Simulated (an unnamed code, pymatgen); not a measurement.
# LuSc3: calculated diffraction lines

Space group Pm-3m (no. 221), a = 4.6856 Å.

```csv
site,atom,x,y,z
1a,Lu,0,0,0
3c,Sc,1/2,0,1/2
```

A made-up structure: cell and coordinates come from a PBE relaxation of a made-up starting structure.

Give the powder pattern for neutrons of λ = 2.41 Å, 2θ from 0° to 150° (lines of intensity 0.5 or more; isotropic B of 0.48 Å² (Lu) and 0.67 Å² (Sc)).

```csv
2θ (°),d (Å),I,hkl
29.804,4.6856,2.3,100
42.654,3.3132,2.3,110
52.902,2.7052,80.0,111
61.907,2.3428,46.3,200
70.206,2.0955,2.0,210
78.091,1.9129,1.7,211
93.336,1.6566,54.6,220
100.980,1.5619,1.6,"221, 300"
108.828,1.4817,1.2,310
117.065,1.4128,100.0,311
125.964,1.3526,34.6,222
136.017,1.2996,1.4,320
148.411,1.2523,3.5,321
```

The strongest lines are 311 at 117.06°, 111 at 52.90° and 220 at 93.34°. Calculated with pymatgen: kinematic powder neutron diffraction, constant wavelength, bound coherent scattering lengths of natural elements, Lorentz factor 1/(sin² θ cos θ), nuclear scattering alone.

Intensity goes as |F|² × multiplicity × Lorentz factor, with F = Σ b exp(−B s²) × Σ exp 2πi(hx + ky + lz) over the elements, s = sin θ/λ (b in fm):

| hkl | s (Å⁻¹) | Lu: b·T × phase sum | Sc: b·T × phase sum | abs F | m | L | I |
| --- | --- | --- | --- | --- | --- | --- | --- |
| 311 | 0.354 | 6.79 × (1.00) | 11.30 × (3.00) | 40.7 | 24 | 2.6 | 100.0 |
| 200 | 0.213 | 7.05 × (1.00) | 11.92 × (3.00) | 42.8 | 6 | 4.4 | 46.3 |
| 100 | 0.107 | 7.17 × (1.00) | 12.20 × (-1.00) | 5.0 | 6 | 15.6 | 2.3 |

For 311, |F| is 100 % of what all atoms in phase would give; for 100 it is 11 %.

Measured cost of the runs behind these results (LuSc3), all on 4 threads of Arm Neoverse V2, shared host:

| program | run | level | atoms | k-mesh | cutoff | wall time |
| --- | --- | --- | --- | --- | --- | --- |
| pymatgen | neutron powder pattern | – | – | – | – | 1.1 s |
| unnamed code | cell relaxation | PBE | 4 | 6×6×6 | 420 eV | 5.1 s |

[Logs are printed without paths, hosts, clocks, repeated set-up lines and the standing remarks that a program may print on its own settings, such as how far it seeks lower states.]

[A formula made up here can match a known compound.]
